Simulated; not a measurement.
# 1T-NbSSe monolayer in a perpendicular field

Aim: how the 1T-NbSSe monolayer screens a field along its normal, and what the field does to its bands. A positive field points along +c.

Program: an electronic-structure code. Level of theory: plane-wave DFT, PBE-D3(BJ), built-in PAW. Results are calculated unless marked as measured.

This is a report of a sequence of runs, with most program output left out.

## (1) Set-up

The cell holds 3 atoms: 1 Se, 1 Nb and 1 S. Its edges and angles: a = 3.405 Å, b = 3.405 Å, c = 37.963 Å, α = 90.0°, β = 90.0°, γ = 120.0°. Vacuum lies along c.

## (2) Relaxing the slab

The starting cell is a guess, so the in-plane lattice and the atoms are relaxed first, with the slab cut off from its images along the normal.

input.yaml

```yaml
crystal:
  lattice:
    - [3.405, 0.0, 0.0]
    - [-1.7025, 2.9488164999, 0.0]
    - [0.0, 0.0, 37.9627737689]
  atoms:
    - { symbol: Se, position: [0.6666666667, 0.3333333333, 0.4543925084] }
    - { symbol: Nb, position: [0.0, 0.0, 0.5029907233], spin: 1.0 }
    - { symbol: S, position: [0.3333333333, 0.6666666667, 0.5456074916] }
  periodic: [true, true, false]
magnetization:
  spin_polarized: true
kpoints:
  mp_grid: { grid: [12, 12, 1] }
hamiltonian:
  xc: pbe
  dispersion: d3bj
scf:
  occupations: { method: fermi_dirac, width: 0.05 }
  convergence: { dr2_threshold: 1.0e-09 }
relax:
  f_tol: 0.004
  max_steps: 90
  cell: {}
output:
  write_potential: true
  write_density: true
  volumetric_format: npy
```

Launch:

```console
$ dft run input.yaml --threads 2 --pin off --max-ram 3072MiB --backend cpu --events-out ev --progress --plain --runs-dir out
```

It took 90 s on 2 threads of Arm Neoverse V2, shared host; peak memory 0.73 GiB.

Relaxation path:

| step | energy less that of the first step (eV) | largest force component (eV/Å) | volume (Å³) |
| --- | --- | --- | --- |
| 1 | 0.0000 | 1.5137 | 381.17 |
| 2 | -0.1223 | 1.3498 | 378.46 |
| 3 | -0.1904 | 0.1288 | 379.43 |
| 4 | -0.1918 | 0.0180 | 378.40 |
| 5 | -0.1918 | 0.0015 | 378.09 |
| 6* | -0.1918 | 0.0015 | 378.09 |

Relaxation steps marked * repeat the geometry before them on a plane-wave basis chosen anew for their cell, so energy and pressure can jump there.

The run keeps the 6 symmetry operations that it works with, so distortions that break them were not tested.

| cell as run | before | after | change |
| --- | --- | --- | --- |
| a (Å) | 3.405 | 3.391 | -0.4 % |
| b (Å) | 3.405 | 3.391 | -0.4 % |

The atoms that moved most (Å, along periodic axes as changes of fractional coordinates times the final cell, across vacuum about the mean position):

| atom | dx | dy | dz | length |
| --- | --- | --- | --- | --- |
| Se1 | 0.000 | 0.000 | 0.121 | 0.121 |
| S3 | 0.000 | 0.000 | -0.115 | 0.115 |
| Nb2 | 0.000 | 0.000 | -0.006 | 0.006 |

The relaxed structure:

```xyz
3
Lattice="3.3912 0.0000 0.0000 -1.6956 2.9369 0.0000 0.0000 0.0000 37.9628" Properties=species:S:1:pos:R:3
Se    1.6956    0.9790   17.3707
Nb    0.0000    0.0000   19.0894
S     0.0000    1.9579   20.5977
```

This step gave:

```
energy at zero smearing : -10927.1434 eV
```

The lattice constant a goes from 3.405 to 3.391 Å.

## (3) Atoms held, field 0

A sawtooth potential applies the field, turning back in the middle of the vacuum. With the dipole correction the typed value is the field outside the slab. The induced dipole is small, so the SCF threshold is tight.

The cell differs from the one that the last finished run ended in (c 37.963 → 21.227 Å).

input.yaml

```yaml
crystal:
  lattice:
    - [3.3911967789, 0.0, 0.0]
    - [-1.6955983895, 2.9368625598, 0.0]
    - [0.0, 0.0, 21.2270142858]
  atoms:
    - { symbol: Se, position: [0.6666666667, 0.3333333333, 0.4239880314] }
    - { symbol: Nb, position: [0.0, 0.0, 0.5049557915] }
    - { symbol: S, position: [0.3333333333, 0.6666666667, 0.5760119686] }
kpoints:
  mp_grid: { grid: [18, 18, 1] }
  band_path:
    path: [[0, 0, 0], [0.5, 0, 0], [0.33333333, 0.33333333, 0], [0, 0, 0]]
    npoints: 16
hamiltonian:
  xc: pbe
  dispersion: d3bj
scf:
  occupations: { method: fermi_dirac, width: 0.02585 }
  convergence: { dr2_threshold: 1.0e-10 }
efield:
  axis: 3
  dipole_correction: true
  ramp_position: 0.97
  ramp_width: 0.06
  amplitude: 0
output:
  dos: { projected: true, e_range: [-6, 5] }
  write_potential: true
  write_density: true
  volumetric_format: npy
  elf: true
```

Elapsed: 11 s, on 2 threads; peak memory 0.52 GiB; 22 s of CPU time.

Numbers from this step:

| Item | Value |
| --- | --- |
| energy at zero smearing | -10927.1459 eV |
| work function, upper face | 5.290 eV |
| work function, lower face | 4.847 eV |
| dipole along the normal | -0.02440 e·Å |
| step between the vacuum levels | 0.4433 eV |

Running mean over a fixed 2.5 Å (it still follows the layers) of the planar mean; the ramp of the sawtooth is left out. Table of electron's electrostatic potential energy less the Fermi level by z:

z (Å), electron's electrostatic potential energy less the Fermi level (eV) and a bar from the least value:
```
      3.0        4.8 #############################
      3.5        4.8 #############################
      4.0        4.8 #############################
      4.5        4.8 #############################
      5.0        4.8 #############################
      5.5        4.8 #############################
      6.0        4.8 #############################
      6.5        4.7 #############################
      7.0        4.1 ############################
      7.5        2.6 #########################
      8.0        0.7 #####################
      8.5       -1.2 ##################
      9.0       -3.5 #############
      9.5       -7.0 #######
     10.0       -9.4 ##
     10.5      -10.1 #
     11.0      -10.5 
     11.5      -10.1 #
     12.0       -6.7 #######
     12.5       -2.9 ##############
     13.0       -0.3 ###################
     13.5        2.1 ########################
     14.0        4.2 ############################
     14.5        5.1 ##############################
     15.0        5.2 ##############################
     15.5        5.3 ##############################
     16.0        5.3 ##############################
     16.5        5.3 ##############################
     17.0        5.3 ##############################
     17.5        5.3 ##############################
     18.0        5.3 ##############################
```

The density of states has structure finer than the step of the table below, so its rows give means over 0.25 eV, whole bins alone (the curve runs from -6 to 1.99 eV). Peaks (eV: height): -4.590: 7.11, -4.320: 4.70, -3.740: 8.70, -3.460: 15.3, -3.240: 7.04, -3.160: 6.87, -2.420: 7.43.

Density of states against energy, zero at the Fermi level; means over each step:

energy (eV), density of states (states/eV a cell) and a bar from the least value:
```
    -5.75        0.9 ##
    -5.50        1.2 ####
    -5.25        1.8 #########
    -5.00        1.9 ##########
    -4.75        3.5 #####################
    -4.50        3.5 #####################
    -4.25        2.0 ##########
    -4.00        2.1 ##########
    -3.75        4.6 #############################
    -3.50        4.1 #########################
    -3.25        4.8 ##############################
    -3.00        1.7 ########
    -2.75        1.6 #######
    -2.50        3.1 ##################
    -2.25        2.8 ################
    -2.00        2.3 ############
    -1.75        1.9 #########
    -1.50        1.8 #########
    -1.25        1.0 ###
    -1.00        0.6 
    -0.75        1.0 ###
    -0.50        1.2 ####
    -0.25        1.4 #####
     0.00        2.4 #############
     0.25        1.2 ####
     0.50        0.9 ##
     0.75        1.2 ####
     1.00        2.7 ###############
     1.25        2.2 ############
     1.50        2.1 ###########
     1.75        2.4 #############
```

Projected DOS per atom over height of the atomic layer and energy from the Fermi level. Layers: Se Nb S from below.

Ten even steps from '0' (0.13 states/eV) to '9' (2.09 states/eV), each cell a mean:
```
090
170
261
130
020
061
030
020
000
311
412
514
614
212
589
446
233
324
656
123
111
000
```
Columns: height of the atomic layer (Å) from 9 to 12.2 (not evenly spaced); rows upwards: energy from the Fermi level (eV) from -5.96 to 1.96.

The electronic bands at the labelled points (eV, zero at the Fermi level):

| point | band 14 | band 15 | band 16 | band 17 | band 18 | band 19 | band 20 | band 21 |
| --- | --- | --- | --- | --- | --- | --- | --- | --- |
| Γ | -3.24 | -2.41 | 0.01 | 0.01 | 0.08 | 0.08 | 0.21 | 3.78 |
| halfway | -3.55 | -3.10 | -1.85 | -1.34 | -0.45 | 1.34 | 1.49 | 3.14 |
| M | -3.96 | -3.37 | -2.42 | -1.27 | -1.03 | 1.96 | 2.53 | 4.04 |
| halfway | -3.76 | -3.48 | -2.92 | -2.48 | 0.12 | 1.82 | 2.17 | 3.37 |
| K | -4.59 | -3.26 | -3.19 | -3.09 | 1.31 | 1.33 | 1.43 | 3.80 |
| halfway | -4.00 | -2.99 | -2.50 | -1.67 | 0.18 | 0.81 | 1.96 | 3.00 |
| Γ | -3.24 | -2.41 | 0.01 | 0.01 | 0.08 | 0.08 | 0.21 | 3.78 |

ELF in the ca plane at fractional y = 0.000, with atoms of Nb within 0.2 Å of it. It is the smooth field of the valence electrons, not physical close to the nuclei.

Ten even steps from '0' (0.00) to '9' (0.78), each cell a mean:
```
00000000000000000012225968831110000000000000
00000000000000001235533788434431000000000000
00000000000000013578874232368875210000000000
00000000000000136899986323689997520000000000
00000000000000147899987434799998520000000000
00000000000000125788885222479986310000000000
00000000000000002356653465346653100000000000
00000000000000000123324999722210000000000000
00000000000000000001126836831100000000000000
```
Columns run along c (16.0 Å, from fractional 0.09 to 0.84 of the cell), rows up along a (3.4 Å). Atoms in or near the plane, at fractional coordinates: Nb at (0.50, 0.00).

Valence density in the ca plane at fractional y = 0.000, with atoms of Nb within 0.2 Å of it. It is the smooth field of the valence electrons, not physical close to the nuclei.

Ten steps, logarithmic in the rise over the least value, from '0' (0.0 e/Å³) to '9' (5.0 e/Å³), each cell a mean:
```
00000000000001223489997422100000000000000000
00000000000011233468875432110000000000000000
00000000000012344445544443210000000000000000
00000000000023455433334454320000000000000000
00000000000123455433334554320000000000000000
00000000000013444444444444310000000000000000
00000000000012334456765433210000000000000000
00000000000001223479986432100000000000000000
00000000000001123589997421100000000000000000
```
Columns run along c (16.0 Å, from fractional 0.16 to 0.92 of the cell), rows up along a (3.4 Å). Atoms in or near the plane, at fractional coordinates: Nb at (0.50, 0.00).

Electrostatic potential energy in the ca plane at fractional y = 0.000, with atoms of Nb within 0.2 Å of it. With pseudopotentials it is smooth inside the atoms' cores, unlike the true potential.

Ten even steps from '0' (-44 eV) to '9' (5 eV), each cell a mean:
```
99999999999999999999973000168999999999999999
99999999999999999999986201478999999999999999
99999999999999999998888766788999999999999999
99999999999999999987788888888899999999999999
99999999999999999987788888888889999999999999
99999999999999999988888877888899999999999999
99999999999999999999887433688999999999999999
99999999999999999999984000268999999999999999
99999999999999999999972000058999999999999999
```
Columns run along c (16.0 Å, from fractional 0.09 to 0.84 of the cell; values clipped at the 3rd and 97th percentile), rows up along a (3.4 Å). Atoms in or near the plane, at fractional coordinates: Nb at (0.50, 0.00).

The work function of the upper face is 5.29 eV.

## (4) Single point, field 0.1 V/Å

input.yaml, as its differences from that of step 3:

```diff
@@ -25,5 +25,4 @@
   ramp_width: 0.06
-  amplitude: 0
+  amplitude: 0.1
 output:
-  dos: { projected: true, e_range: [-6, 5] }
   write_potential: true
@@ -31,2 +30 @@
   volumetric_format: npy
-  elf: true
```

Wall time 12 s (2 threads); peak memory 0.5 GiB; 24 s of CPU time.

The dipole is 0.00474 e·Å, 0.0291 e·Å from its value without field.

## (5) Atoms held, field -0.1 V/Å

input.yaml, as its differences from that of step 4:

```diff
@@ -25,3 +25,3 @@
   ramp_width: 0.06
-  amplitude: 0.1
+  amplitude: -0.1
 output:
```

Wall time 12 s (2 threads); peak memory 0.5 GiB; 24 s of CPU time.

The dipole is -0.0535 e·Å, -0.0291 e·Å from its value without field.

## (6) Response, atoms held

This step: plane-wave DFT, PBE-D3(BJ), built-in PAW; response to a field along the normal, atoms held.

The dipoles give the slope, and the difference of two potentials shows where the field is screened.

This step gave:

| Property | Result |
| --- | --- |
| equivalent conductor thickness p/(ε₀AE) | 5.293 Å |
| distance between the outer atoms | 3.227 Å |

Dipole of the cell against applied field:

| applied field (V/Å) | dipole of the cell (e·Å) |
| --- | --- |
| -0.1000 | -0.0535 |
| 0.0000 | -0.0244 |
| 0.1000 | 0.00474 |

Local field over the applied field, running mean. From the potentials at -0.1 and 0.1 V/Å; running mean over 2.5 Å. Table of local field over applied field by z:

| z (Å) | local field over applied field |
| --- | --- |
| 4.13 | 0.999 |
| 4.57 | 0.998 |
| 5.01 | 0.995 |
| 5.45 | 0.988 |
| 5.90 | 0.971 |
| 6.34 | 0.931 |
| 6.78 | 0.851 |
| 7.22 | 0.724 |
| 7.67 | 0.572 |
| 8.11 | 0.414 |
| 8.55 | 0.260 |
| 8.99 | 0.138 |
| 9.43 | 0.0712 |
| 9.88 | 0.0463 |
| 10.32 | 0.0351 |
| 10.91 | 0.0412 |
| 11.35 | 0.0612 |
| 11.79 | 0.0970 |
| 12.23 | 0.179 |
| 12.68 | 0.310 |
| 13.12 | 0.466 |
| 13.56 | 0.624 |
| 14.00 | 0.773 |
| 14.45 | 0.887 |
| 14.89 | 0.952 |
| 15.33 | 0.981 |
| 15.77 | 0.993 |
| 16.22 | 0.997 |
| 16.66 | 0.999 |
| 17.10 | 1.000 |

Electrons, planar mean, per unit field. The induced electron density by z:

| z (Å) | induced electron density (e/Å³ per V/Å) |
| --- | --- |
| 4.5 | 6.0e-6 |
| 5.0 | 1.9e-5 |
| 5.5 | 5.8e-5 |
| 6.0 | 1.7e-4 |
| 6.5 | 4.7e-4 |
| 7.0 | 0.00120 |
| 7.5 | 0.00261 |
| 8.0 | 0.00363 |
| 8.5 | 0.00177 |
| 9.0 | 7.0e-4 |
| 9.5 | 6.3e-4 |
| 10.0 | -8.2e-4 |
| 10.5 | -3.4e-4 |
| 11.0 | 5.9e-4 |
| 11.5 | 2.5e-5 |
| 12.0 | -7.1e-4 |
| 12.5 | -0.00123 |
| 13.0 | -0.00369 |
| 13.5 | -0.00300 |
| 14.0 | -0.00136 |
| 14.5 | -5.1e-4 |
| 15.0 | -1.7e-4 |
| 15.5 | -5.5e-5 |
| 16.0 | -1.7e-5 |
| 16.5 | -5.0e-6 |
| 17.0 | -1.5e-6 |

By hand: between -0.1 and 0.1 V/Å the dipole changes by 0.05827 e·Å, a slope of 0.2913 e·Å²/V. A perfect conductor of thickness t has p = ε₀AEt, so t = 180.95 × 0.2913 / 9.959 = 5.29 Å (e/ε₀ = 180.95 V·Å, A in Å²).

The induced dipole is that of a conductor 5.29 Å thick.

## (7) What came out

| Item | Value |
| --- | --- |
| gap without field | none |
| work function, upper face | 5.29 eV |
| step between the vacuum levels | 0.443 eV |
| equivalent conductor thickness, atoms held | 5.29 Å |

The induced dipole equals that of a perfect conductor 5.29 Å thick, while the outer atoms lie 3.23 Å apart. The two faces differ: the vacuum level above lies 0.44 eV higher than the one below. There is no gap over 0.03 eV, with or without the field. The first relaxation ran with spin and lost its moment, and the later runs have none; other magnetic states were not tried. Spin-orbit coupling is left out.

[Logs are printed without paths, hosts, clocks, repeated set-up lines and the standing remarks that a program may print on its own settings, such as how far it seeks lower states.]

[Hosts, paths, dates, database ids (printed as entryN), source tags and the programs' standing remarks are cut or masked in the printed files.]

[Maps of the electrostatic potential energy from the program leave out the sawtooth potential of an applied field or a dipole correction, so their vacuum need not be flat; planar profiles and work functions include it.]

[The density of states shown here was stored with 400 of the rows of the run's finer table, so its peaks can read low, often by over a quarter, or be missed, and its means over a window can be off by a tenth or more.]
